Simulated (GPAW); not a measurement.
Records of electronic-structure calculations.

Ti2C(OH)2 MXene monolayer: simulated STM images. The cell holds 7 atoms: 2 H, 2 O, 2 Ti and 1 C. Its edges and angles: a = 3.037 Å, b = 3.037 Å, c = 24.828 Å, α = 90.0°, β = 90.0°, γ = 120.0°. Vacuum lies along c. The calculation used GPAW, PAW setups; slab in vacuum (and 1 further level or step) in GPAW 26.7.0, with mode pw, cutoff 500 eV, PBE, k mesh (12, 12), fermi-dirac smearing, smearing width 0.05 eV, nbands 160, dipole on, probe 6.8 Å, height 3.5 Å, vac 9 Å, STM (-1, 1) V in one of its runs. The work function, both faces is 2.01 eV and the dipole along the normal is 7.4e-6 e Å, near the numerical noise. The corrugation at -1 V is 0.0342 Å and the corrugation at 1 V is 0.0380 Å. It took 3 runs, 14 min in all on 1 thread of Intel Xeon 6975P-C (Granite Rapids), shared host (the runs of this entry). In GPAW's constant-current maps the tip height varies by under 0.05 Å at every bias shown (0.038 Å at most), which is near the numerical ripple of the maps: an s-wave tip would see an almost flat surface. Negative sample bias images filled states, positive bias empty ones. The images are of Tersoff-Hamann type: an s-wave tip, no tip-sample forces, heights closer than in a microscope. This run has no spin polarisation, although Ti can carry a moment. The runs had no spin polarisation, so a magnetic state, which thin layers of d-metal atoms can have, wasn't tested. The layer's cell and atoms come from the relaxation; spin-orbit coupling and temperature are left out.

[Hosts, paths, dates, database ids (printed as entryN), source tags and the programs' standing remarks are cut or masked in the printed files.]
